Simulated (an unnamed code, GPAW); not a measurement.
# STM contrast on a 6-layer slab of Mo(100)

Aim: Tersoff-Hamann images of a 6-layer slab of Mo(100) at several biases.

Calculated with GPAW 26.7.0 and the unnamed code; unnamed-code plane waves; slab in vacuum with a dipole correction, relaxation; PAW set soft_1, in the first sound run; inputs show where later runs differ.

### Step 1. The starting structure

The cell holds 6 atoms: 6 Mo. Cell: a = 3.150 Å, b = 3.150 Å, c = 21.875 Å, α = 90.0°, β = 90.0°, γ = 90.0°. Vacuum lies along c.

### Step 2. Relaxing the atoms

Forces are removed first; all later runs use this geometry. The lowest 3 atoms are held at bulk positions and keep their forces.

File input.yaml:

```yaml
crystal:
  lattice:
    - [3.15, 0.0, 0.0]
    - [0.0, 3.15, 0.0]
    - [0.0, 0.0, 21.875]
  atoms:
    - { symbol: Mo, position: [0.5, 0.5, 0.32] }
    - { symbol: Mo, position: [0.0, 0.0, 0.392] }
    - { symbol: Mo, position: [0.5, 0.5, 0.464] }
    - { symbol: Mo, position: [0.0, 0.0, 0.536] }
    - { symbol: Mo, position: [0.5, 0.5, 0.608] }
    - { symbol: Mo, position: [0.0, 0.0, 0.68] }
kpoints:
  mp_grid: { grid: [10, 10, 1] }
hamiltonian:
  xc: pbe
  pseudopotentials: { kind: paw, paw: { folder: soft_1 } }
scf:
  occupations: { method: fermi_dirac, width: 0.1 }
efield:
  axis: 3
  dipole_correction: true
  ramp_width: 0.05
relax:
  f_tol: 0.02
  max_steps: 60
  constraints: [{ sites: [0, 1, 2] }]
output:
  write_potential: true
  write_density: true
  volumetric_format: npy
```

Command:

```sh
$ dft run input.yaml --threads 4 --pin off --max-ram 8192MiB --backend cpu --events-out ev --progress --plain --runs-dir out
```

Numbers of over 12 decimals in the logs are rounded to 6 here.

What it wrote:

```text
Engine: dft, x86_64-unknown-linux-gnu
Pseudopotentials: kind: paw
Pseudopotential: Mo, paw, valence charge 14, recommended cutoff 420 eV (normal), soft_1/Mo.paw
Functional definition: PBE
  parameter kappa = 0.804
  parameter beta = 0.066725
  exchange = pbe_x(kappa = kappa, mu = beta*pi^2/3)
  correlation = pbe_c(beta = beta)
Crystal: 6 atoms, lattice volume = 217.055 Å³
Basis set: ecut = 420 eV, 4289 PW (Γ), exchange–correlation on 48×48×300 points (8 copies of the dense FFT grid, shifted against one another)
Bands: 51, of which v1, the nominal top of the filled ones, is band 42 counted from 1 (41 counted from 0)
Symmetry: 8 space group operations
k-points: 21 of 100
Non-local potential: Mo, projectors of the file, l = 0: 3, l = 1: 2, l = 2: 2, l = 3: 1
PAW form: soft (Blöchl's): semilocal exchange-correlation on the pseudo side does not see the compensation charge
PAW one-centre angular grid: Mo, 590 points (default); XC on 64 Gauss nodes
Initial density: superposition of atomic densities (neutral atoms: chi_scale 0, normalization atom)
Initial wavefunctions: pseudopotential atomic-orbital guess
Functional: x = pbe(κ = 0.804, μ = 0.219515), c = pbe(β = 0.066725)
SCF iter   1: F=—  HF=-29738.034686 eV  |F-HF|=—  |Δ(HF+E_count)|=         —  Δρ=7.51e-2  dr2=6.13e1  ethr=3.10e-3  p=0.000 e·Å  D=6.41e-14 V/Å  ΔV_dip=-0.00 eV  dr2_dipole=1.21e-7  V_vac-E_F(+/−)=6.03/6.03 eV  ⟨swp⟩=9.0  Hψ=4980  notcnv=0
efield: sawtooth ramp at fractional position 0.9750 (placed from the atoms, in the widest stretch of the axis that holds none; the zero of the levels goes with the place), width 0.0500; the density the first Hamiltonian is built on has a dipole p = 0.000 e·Å; the dipole correction subtracts the counter field D = 6.41e-14 V/Å, which shifts the + side's vacuum level by -0.00 eV against the − side's; the planar-averaged density in the ramp window peaks in size at 1.2e-6 e/Å³
preconditioner: auto → LDOS  [metal: Δε(μ)=0.078 eV  Ē_g=4.360 eV  σ=0.100 eV  W_gap=0.19  n_scr=52 (ndim 8)  ℏωp=15.1 eV  f_vac=0.473  D(μ)=4.97/eV (n_scr^D=26)  β→1.0]
SCF iter   2: F=—  HF=-29735.476044 eV  |F-HF|=—  |Δ(HF+E_count)|=    2.56e0  Δρ=5.85e-2  dr2=5.51e1  ethr=3.10e-3  p=-0.000 e·Å  D=-8.89e-6 V/Å  ΔV_dip=0.00 eV  dr2_dipole=4.98e-7  V_vac-E_F(+/−)=2.46/2.46 eV  ⟨swp⟩=4.8  Hψ=3058  notcnv=0
SCF iter   3: F=—  HF=-29732.242748 eV  |F-HF|=—  |Δ(HF+E_count)|=    3.23e0  Δρ=1.12e-2  dr2=1.53e0  ethr=3.10e-3  p=-0.000 e·Å  D=-1.07e-5 V/Å  ΔV_dip=0.00 eV  dr2_dipole=2.31e-7  V_vac-E_F(+/−)=4.36/4.36 eV  ⟨swp⟩=4.0  Hψ=2692  notcnv=0
SCF iter   4: F=—  HF=-29732.163404 eV  |F-HF|=—  |Δ(HF+E_count)|=   7.93e-2  Δρ=3.49e-3  dr2=3.42e-2  ethr=1.82e-3  p=-0.000 e·Å  D=-1.42e-6 V/Å  ΔV_dip=0.00 eV  dr2_dipole=5.30e-9  V_vac-E_F(+/−)=4.03/4.03 eV  ⟨swp⟩=2.1  Hψ=1356  notcnv=0
SCF iter   5: F=—  HF=-29732.155685 eV  |F-HF|=—  |Δ(HF+E_count)|=   7.72e-3  Δρ=1.17e-3  dr2=8.53e-3  ethr=4.07e-5  p=-0.000 e·Å  D=-8.97e-6 V/Å  ΔV_dip=0.00 eV  dr2_dipole=7.51e-9  V_vac-E_F(+/−)=3.95/3.95 eV  ⟨swp⟩=3.9  Hψ=2489  notcnv=0
SCF iter   6: F=—  HF=-29732.156046 eV  |F-HF|=—  |Δ(HF+E_count)|=   3.61e-4  Δρ=6.51e-4  dr2=2.43e-3  ethr=1.02e-5  p=-0.000 e·Å  D=-3.18e-6 V/Å  ΔV_dip=0.00 eV  dr2_dipole=5.53e-13  V_vac-E_F(+/−)=3.95/3.95 eV  ⟨swp⟩=2.0  Hψ=1397  notcnv=0
SCF iter   7: F=—  HF=-29732.156087 eV  |F-HF|=—  |Δ(HF+E_count)|=   4.04e-5  Δρ=1.66e-4  dr2=2.01e-4  ethr=2.90e-6  p=-0.000 e·Å  D=-1.12e-6 V/Å  ΔV_dip=0.00 eV  dr2_dipole=1.80e-10  V_vac-E_F(+/−)=3.94/3.94 eV  ⟨swp⟩=2.0  Hψ=1372  notcnv=0
SCF iter   8: F=—  HF=-29732.156112 eV  |F-HF|=—  |Δ(HF+E_count)|=   2.49e-5  Δρ=6.38e-5  dr2=2.22e-5  ethr=2.40e-7  p=-0.000 e·Å  D=-9.52e-7 V/Å  ΔV_dip=0.00 eV  dr2_dipole=8.08e-11  V_vac-E_F(+/−)=3.94/3.94 eV  ⟨swp⟩=2.1  Hψ=1471  notcnv=0
SCF iter   9: F=-29732.156115 eV  HF=-29732.156115 eV  |F-HF|=1.83e-8  |Δ(HF+E_count)|=   3.41e-6  Δρ=1.64e-5  dr2=1.15e-6  ethr=1.19e-8  p=-0.000 e·Å  D=-3.43e-7 V/Å  ΔV_dip=0.00 eV  dr2_dipole=1.19e-11  V_vac-E_F(+/−)=3.93/3.93 eV  ⟨swp⟩=13.0  Hψ=9924  notcnv=0
SCF 1 converged in 9 iterations: F = -29732.156115 eV  dr2 = 1.15e-6
  greatest PAW one-centre occupation: 0.999 electrons in one spin orbital (limit 2), on the Mo atom at site 1 (counted from 0), in its partial waves of l = 0
relax step   1: F+E_penalty+E_count = -29732.15611504 eV  Δ(F+E_penalty+E_count) = +0.000e0 eV  max|allowed force component| = 1.467e0 eV/Å  Δτ_max = 0.0000 Å  (9 SCF iters, dr2 threshold 1.00e-5 eV, accepted)
Initial density: handed on by an earlier stage of this run
Initial wavefunctions: those handed on with the density
iter 1 solved again at ethr=2.06e-3 eV; its pass at ethr=3.10e-3 eV (dr2=1.73e0 eV) is discarded
SCF iter   1: F=—  HF=-29732.258622 eV  |F-HF|=—  |Δ(HF+E_count)|=         —  Δρ=1.25e-2  dr2=2.01e0  ethr=2.06e-3  p=-0.000 e·Å  D=-5.70e-8 V/Å  ΔV_dip=0.00 eV  dr2_dipole=9.22e-1  V_vac-E_F(+/−)=4.01/4.01 eV  ⟨swp⟩=1.0  Hψ=4016  notcnv=0
efield: sawtooth ramp at fractional position 0.9750 (handed on by an earlier solve), width 0.0500; the density the first Hamiltonian is built on has a dipole p = -0.000 e·Å; the dipole correction subtracts the counter field D = -5.70e-8 V/Å, which shifts the + side's vacuum level by +0.00 eV against the − side's; the planar-averaged density in the ramp window peaks in size at 6.0e-6 e/Å³
preconditioner: auto → LDOS  [metal: Δε(μ)=0.048 eV  Ē_g=3.813 eV  σ=0.100 eV  W_gap=0.12  n_scr=52 (ndim 8)  ℏωp=15.1 eV  f_vac=0.488  D(μ)=6.24/eV (n_scr^D=42)  β→1.0]
SCF iter   2: F=—  HF=-29732.238796 eV  |F-HF|=—  |Δ(HF+E_count)|=   1.98e-2  Δρ=7.59e-3  dr2=3.51e-1  ethr=2.06e-3  p=-0.001 e·Å  D=-9.79e-4 V/Å  ΔV_dip=0.02 eV  dr2_dipole=4.86e-3  V_vac-E_F(+/−)=3.93/3.91 eV  ⟨swp⟩=2.5  Hψ=2003  notcnv=0
SCF iter   3: F=—  HF=-29732.217859 eV  |F-HF|=—  |Δ(HF+E_count)|=   2.09e-2  Δρ=4.62e-3  dr2=1.21e-1  ethr=4.18e-4  p=-0.001 e·Å  D=-1.04e-3 V/Å  ΔV_dip=0.02 eV  dr2_dipole=5.07e-4  V_vac-E_F(+/−)=3.96/3.94 eV  ⟨swp⟩=2.6  Hψ=1874  notcnv=0
SCF iter   4: F=—  HF=-29732.205807 eV  |F-HF|=—  |Δ(HF+E_count)|=   1.21e-2  Δρ=6.41e-4  dr2=2.57e-3  ethr=1.44e-4  p=-0.001 e·Å  D=-8.60e-4 V/Å  ΔV_dip=0.02 eV  dr2_dipole=1.22e-4  V_vac-E_F(+/−)=3.95/3.93 eV  ⟨swp⟩=2.2  Hψ=1544  notcnv=0
SCF iter   5: F=—  HF=-29732.205446 eV  |F-HF|=—  |Δ(HF+E_count)|=   3.61e-4  Δρ=3.27e-4  dr2=5.71e-4  ethr=3.06e-6  p=-0.001 e·Å  D=-4.51e-4 V/Å  ΔV_dip=0.01 eV  dr2_dipole=2.36e-5  V_vac-E_F(+/−)=3.94/3.93 eV  ⟨swp⟩=2.0  Hψ=1521  notcnv=0
[...]
iter 1 solved again at ethr=2.64e-3 eV; its pass at ethr=3.10e-3 eV (dr2=2.21e0 eV) is discarded
SCF iter   1: F=—  HF=-29732.337041 eV  |F-HF|=—  |Δ(HF+E_count)|=         —  Δρ=9.38e-3  dr2=2.08e0  ethr=2.64e-3  p=-0.000 e·Å  D=-2.17e-4 V/Å  ΔV_dip=0.00 eV  dr2_dipole=1.07e0  V_vac-E_F(+/−)=3.89/3.88 eV  ⟨swp⟩=1.1  Hψ=3421  notcnv=0
efield: sawtooth ramp at fractional position 0.9750 (handed on by an earlier solve), width 0.0500; the density the first Hamiltonian is built on has a dipole p = -0.000 e·Å; the dipole correction subtracts the counter field D = -2.17e-4 V/Å, which shifts the + side's vacuum level by +0.00 eV against the − side's; the planar-averaged density in the ramp window peaks in size at 6.6e-6 e/Å³
preconditioner: auto → LDOS  [metal: Δε(μ)=0.031 eV  Ē_g=3.791 eV  σ=0.100 eV  W_gap=0.08  n_scr=52 (ndim 8)  ℏωp=15.1 eV  f_vac=0.488  D(μ)=6.53/eV (n_scr^D=52)  β→1.0]
SCF iter   2: F=—  HF=-29732.304827 eV  |F-HF|=—  |Δ(HF+E_count)|=   3.22e-2  Δρ=2.61e-3  dr2=3.66e-2  ethr=2.48e-3  p=0.005 e·Å  D=3.79e-3 V/Å  ΔV_dip=-0.08 eV  dr2_dipole=5.40e-3  V_vac-E_F(+/−)=3.84/3.92 eV  ⟨swp⟩=1.4  Hψ=1080  notcnv=0
SCF iter   3: F=—  HF=-29732.304255 eV  |F-HF|=—  |Δ(HF+E_count)|=   5.72e-4  Δρ=2.92e-3  dr2=3.70e-2  ethr=4.36e-5  p=0.004 e·Å  D=3.01e-3 V/Å  ΔV_dip=-0.07 eV  dr2_dipole=5.67e-5  V_vac-E_F(+/−)=3.86/3.92 eV  ⟨swp⟩=3.0  Hψ=2286  notcnv=0
SCF iter   4: F=—  HF=-29732.298963 eV  |F-HF|=—  |Δ(HF+E_count)|=   5.29e-3  Δρ=3.80e-4  dr2=7.19e-4  ethr=4.36e-5  p=0.004 e·Å  D=2.95e-3 V/Å  ΔV_dip=-0.06 eV  dr2_dipole=1.61e-6  V_vac-E_F(+/−)=3.86/3.92 eV  ⟨swp⟩=2.0  Hψ=1457  notcnv=0
SCF iter   5: F=-29732.298899 eV  HF=-29732.298907 eV  |F-HF|=8.20e-6  |Δ(HF+E_count)|=   5.61e-5  Δρ=8.71e-5  dr2=2.64e-5  ethr=1.19e-7  p=0.003 e·Å  D=2.65e-3 V/Å  ΔV_dip=-0.06 eV  dr2_dipole=6.39e-6  V_vac-E_F(+/−)=3.87/3.92 eV  ⟨swp⟩=12.5  Hψ=11244  notcnv=0
SCF 3 converged in 5 iterations: F = -29732.298899 eV  dr2 = 2.64e-5
relax step   3: F+E_penalty+E_count = -29732.29889903 eV  Δ(F+E_penalty+E_count) = -9.350e-2 eV  max|allowed force component| = 1.586e-1 eV/Å  Δτ_max = 0.0961 Å  (5 SCF iters, dr2 threshold 1.00e-4 eV, accepted)
[...]
relax step   4: F+E_penalty+E_count = -29732.30075710 eV  Δ(F+E_penalty+E_count) = -1.858e-3 eV  max|allowed force component| = 1.065e-1 eV/Å  Δτ_max = 0.0614 Å  (8 SCF iters, dr2 threshold 1.57e-6 eV, accepted)
[...]
relax step   5: F+E_penalty+E_count = -29732.30245013 eV  Δ(F+E_penalty+E_count) = -1.693e-3 eV  max|allowed force component| = 4.130e-3 eV/Å  Δτ_max = 0.0243 Å  (7 SCF iters, dr2 threshold 7.09e-7 eV, accepted)
iter 1 solved again at ethr=2.87e-10 eV; its pass at ethr=3.10e-3 eV (dr2=2.41e-7 eV) is discarded
SCF iter   1: F=—  HF=-29732.302435 eV  |F-HF|=—  |Δ(HF+E_count)|=         —  Δρ=6.25e-6  dr2=2.41e-7  ethr=2.87e-10  p=0.003 e·Å  D=2.09e-3 V/Å  ΔV_dip=-0.05 eV  dr2_dipole=1.14e-8  V_vac-E_F(+/−)=3.88/3.92 eV  ⟨swp⟩=1.2  Hψ=2650  notcnv=0
efield: sawtooth ramp at fractional position 0.9750 (handed on by an earlier solve), width 0.0500; the density the first Hamiltonian is built on has a dipole p = 0.003 e·Å; the dipole correction subtracts the counter field D = 2.09e-3 V/Å, which shifts the + side's vacuum level by -0.05 eV against the − side's; the planar-averaged density in the ramp window peaks in size at 7.0e-6 e/Å³
preconditioner: auto → LDOS  [metal: Δε(μ)=0.027 eV  Ē_g=3.768 eV  σ=0.100 eV  W_gap=0.07  n_scr=52 (ndim 8)  ℏωp=15.1 eV  f_vac=0.485  D(μ)=6.51/eV (n_scr^D=52)  β→1.0]
SCF iter   2: F=—  HF=-29732.302450 eV  |F-HF|=—  |Δ(HF+E_count)|=   1.55e-5  Δρ=7.68e-6  dr2=3.66e-7  ethr=2.87e-10  p=0.002 e·Å  D=2.06e-3 V/Å  ΔV_dip=-0.04 eV  dr2_dipole=3.06e-13  V_vac-E_F(+/−)=3.88/3.92 eV  ⟨swp⟩=2.0  Hψ=1811  notcnv=0
SCF iter   3: F=-29732.302450 eV  HF=-29732.302450 eV  |F-HF|=3.11e-8  |Δ(HF+E_count)|=   3.24e-8  Δρ=2.40e-6  dr2=3.84e-8  ethr=1.19e-10  p=0.002 e·Å  D=2.05e-3 V/Å  ΔV_dip=-0.04 eV  dr2_dipole=1.04e-10  V_vac-E_F(+/−)=3.88/3.92 eV  ⟨swp⟩=9.0  Hψ=8256  notcnv=0
SCF 6 converged in 3 iterations: F = -29732.302450 eV  dr2 = 3.84e-8
relax step   6: F+E_penalty+E_count = -29732.30245026 eV  Δ(F+E_penalty+E_count) = -1.325e-7 eV  max|allowed force component| = 4.011e-3 eV/Å  Δτ_max = 0.0000 Å  (3 SCF iters, accepted)
NSCF: frozen V_eff on 21 k-points
the band table was solved once a step of the walk had ended and its energy, with any forces and stress, was formed, with the checks that follow a solve (5052 applications of the Hamiltonian). They found nothing against the state; the energy, forces and stress were not computed again (output.eigenvalues in the input reference)
WARN: The output density's exchange-correlation potential varies sharply where the density is thin. Do not read a vacuum level from v_tot or v_xc, or from such a field of the output density. On a cell that repeats whose density bears no net charge and no dipole along the vacuum's axis use v_es (v_loc + v_h of the components); under efield.dipole_correction with no amplitude use v_es + v_field, which holds any externa [...]
SCF converged after 3 iterations
Free energy (F): -29732.302450 eV
Harris-Foulkes:  -29732.302450 eV  (|F-HF|=3.11e-8)
Internal energy: -29732.090121 eV  (E = F + TS)
E sigma→0 (E₀):  -29732.196286 eV
Entropy (-TS):   -0.212329 eV (-35.388 meV/atom)
Fermi energy:    6.906665 eV
Dipole field:    D = 0.002036 V/Å  (p = 0.002443 e·Å, saw-weighted, corrected)
Work function:   Φ+ = 3.8772 eV   Φ− = 3.9218 eV
Levels:          The Fermi level and band energies are counted from a zero that moves with the ramp; work functions are not
--- Per-component energies (eV) ---
  E_band       = -1492.501443
  E_kinetic    = 2526.843681
  E_local      = -82116.368303  (includes V_loc(G=0)·N_el)
  E_nonlocal   = 894.630911
  E_hartree    = 39736.949200
  E_xc         = -1052.051862
  E_vxc        = -1310.989344  (∫ρ·V_xc dr)
  E_paw        = -19272.283782  (= ΣΔE_a)
  E_vpaw       = -960.549602  (= ΣTr[D̂ρ^β])
  E_aug_tail   = 0.000291  (compensation charges beyond the density's cutoff)
  E_efield     = 0.000002  (sawtooth field / dipole correction)
  E_vefield    = 0.003355  (∫n·V_field dr)
  E_ewald      = 29550.189742
  E_smearing   = -0.212329  (= −TS)
  E_closure    = -0.000000  (closes the sum)
  Σ components = -29732.302450   (vs F -29732.302450, Δ=0.00e0)
--- Forces (eV/Å), atoms counted from 1 ---
  atom   1  Mo     0.00000000    -0.00000000     1.49990138
  atom   2  Mo    -0.00000000    -0.00000000    -1.62053893
  atom   3  Mo     0.00000000     0.00000000     0.12708347
  atom   4  Mo    -0.00000000     0.00000000    -0.00401119
  atom   5  Mo    -0.00000000     0.00000000    -0.00375429
  atom   6  Mo     0.00000000     0.00000000     0.00136456
  max |Σ_I F_I| component: 4.50e-5 eV/Å
--- Band table (eV; the first three rows and the last of 21) ---
  k-point 0: bands = [... 38 lower, 5.9826, 6.4274, 6.5162, 6.5162, 6.8408, 6.9140, 7.2518, 7.3792, ... 5 higher]
  k-point 1: bands = [... 38 lower, 6.1434, 6.3185, 6.4479, 6.7191, 6.8840, 6.9691, 7.1275, 7.4791, ... 5 higher]
  k-point 2: bands = [... 38 lower, 5.8617, 6.1466, 6.3367, 6.8056, 6.9323, 7.2407, 7.6310, 7.7132, ... 5 higher]
  k-point 20: bands = [... 38 lower, 6.7867, 6.7867, 8.4255, 8.5038, 8.9594, 8.9856, 8.9856, 9.0035, ... 5 higher]
--- Relaxed structure (6 steps of the walk, 6 accepted, 0 SCFs on fresh bases) ---
  F+E_penalty+E_count = -29732.30245026 eV   max|allowed force component| = 4.011e-3 eV/Å
  atoms:
    - { symbol: Mo, position: [0.500000, 0.500000, 0.32] }
    - { symbol: Mo, position: [0.0, 0.0, 0.392000] }
    - { symbol: Mo, position: [0.500000, 0.500000, 0.464] }
    - { symbol: Mo, position: [-1.1235300727829422e-18, 0.0, 0.535167] }
    - { symbol: Mo, position: [0.500000, 0.500000, 0.610008] }
    - { symbol: Mo, position: [-8.833235101162393e-18, 0, 0.673453] }
```

Elapsed: 18 s, on 4 threads of AMD EPYC 9R14 (Zen 4), shared host; peak memory 0.77 GiB; 71 s of CPU time.

The steps of the relaxation:

| step | energy less that of the first step (eV) | largest force component (eV/Å) |
| --- | --- | --- |
| 1 | 0.0000 | 1.4668 |
| 2 | -0.0493 | 1.3711 |
| 3 | -0.1428 | 0.1586 |
| 4 | -0.1446 | 0.1065 |
| 5 | -0.1463 | 0.0041 |
| 6 | -0.1463 | 0.0040 |

The run keeps the 8 symmetry operations that it works with, so distortions that break them were not tested.

The atoms that moved most (Å):

| atom | dx | dy | dz | length |
| --- | --- | --- | --- | --- |
| Mo6 | 0.000 | 0.000 | -0.143 | 0.143 |
| Mo5 | 0.000 | 0.000 | 0.044 | 0.044 |
| Mo4 | 0.000 | 0.000 | -0.018 | 0.018 |

Final coordinates:

```cif
data_structure
_symmetry_space_group_name_H-M 'P 1'
_symmetry_Int_Tables_number 1
_cell_length_a 3.1500
_cell_length_b 3.1500
_cell_length_c 21.8750
_cell_angle_alpha 90.000
_cell_angle_beta 90.000
_cell_angle_gamma 90.000
_cell_volume 217.05
loop_
_atom_site_label
_atom_site_type_symbol
_atom_site_fract_x
_atom_site_fract_y
_atom_site_fract_z
_atom_site_occupancy
Mo1 Mo 0.50000 0.50000 0.32000 1
Mo2 Mo 0.00000 0.00000 0.39200 1
Mo3 Mo 0.50000 0.50000 0.46400 1
Mo4 Mo 0.00000 0.00000 0.53517 1
Mo5 Mo 0.50000 0.50000 0.61001 1
Mo6 Mo 0.00000 0.00000 0.67345 1
```

This step gave:

| Quantity | Value |
| --- | --- |
| free energy | -29732.3025 eV |
| smearing term TS | 0.2123 eV |
| symmetry operations | 8 |
| upper work function | 3.877 eV |
| lower work function | 3.922 eV |
| dipole along the normal | 0.002443 e·Å |
| dipole field | 0.002036 V/Å |
| vacuum level above | 10.78 eV |
| vacuum level below | 10.83 eV |

The electrostatic potential energy of an electron (with the applied field's), less the Fermi level, planar mean oscillates, so the rows of the table below give means over windows of 1.6 Å about each position, cut where the curve ends. Its maxima inside the range that stand out by 2 % of the span (Å: eV): 7.7: -8.54, 9.3: -9.01, 10.9: -9.13, 12.5: -7.90, 14.0: -12.2. Its minima: 7.0: -15.2, 8.6: -15.7, 10.2: -15.7, 11.7: -15.6, 13.4: -15.9, 14.7: -15.6.

The electrostatic potential energy of an electron (with the applied field's), less the Fermi level, planar mean by z; means over each step:

z (Å), electrostatic potential energy of an electron (with the applied field's), less the Fermi level, planar mean (eV) and a bar from the least value:
```
     0.80        3.9 ##############################
     2.40        3.9 ##############################
     4.00        3.8 ##############################
     5.60        1.0 #########################
     7.20      -11.6 ###
     8.80      -12.4 ##
    10.40      -12.5 ##
    12.00      -12.0 ###
    13.60      -13.7 
    15.20       -8.3 #########
    16.80        3.3 #############################
    18.40        3.9 ##############################
    20.00        3.9 ##############################
    21.60        3.9 ##############################
```

Table of valence density, planar mean by z:

z (Å), valence density, planar mean (e/Å³) and a bar:
```
      2.5       0.00 
      3.0       0.00 
      3.5       0.00 
      4.0       0.00 
      4.5       0.00 
      5.0       0.01 
      5.5       0.04 #
      6.0       0.13 ###
      6.5       0.66 #################
      7.0       1.17 ##############################
      7.5       0.78 ####################
      8.0       0.70 ##################
      8.5       1.17 ##############################
      9.0       0.87 ######################
      9.5       0.61 ################
     10.0       1.15 #############################
     10.5       0.98 #########################
     11.0       0.60 ###############
     11.5       1.11 #############################
     12.0       1.03 ##########################
     12.5       0.51 #############
     13.0       0.97 #########################
     13.5       1.17 ##############################
     14.0       0.76 ###################
     14.5       1.11 ############################
     15.0       1.01 ##########################
     15.5       0.29 #######
     16.0       0.06 ##
     16.5       0.02 
     17.0       0.01 
     17.5       0.00 
     18.0       0.00 
     18.5       0.00 
     19.0       0.00
```

The relaxation lowered the energy of the cell by 0.146 eV.

[end of part 1 of 2]

[Logs are printed without paths, hosts, clocks, repeated set-up lines and the standing remarks that a program may print on its own settings, such as how far it seeks lower states.]

[Hosts, paths, dates, database ids (printed as entryN), source tags and the programs' standing remarks are cut or masked in the printed files.]
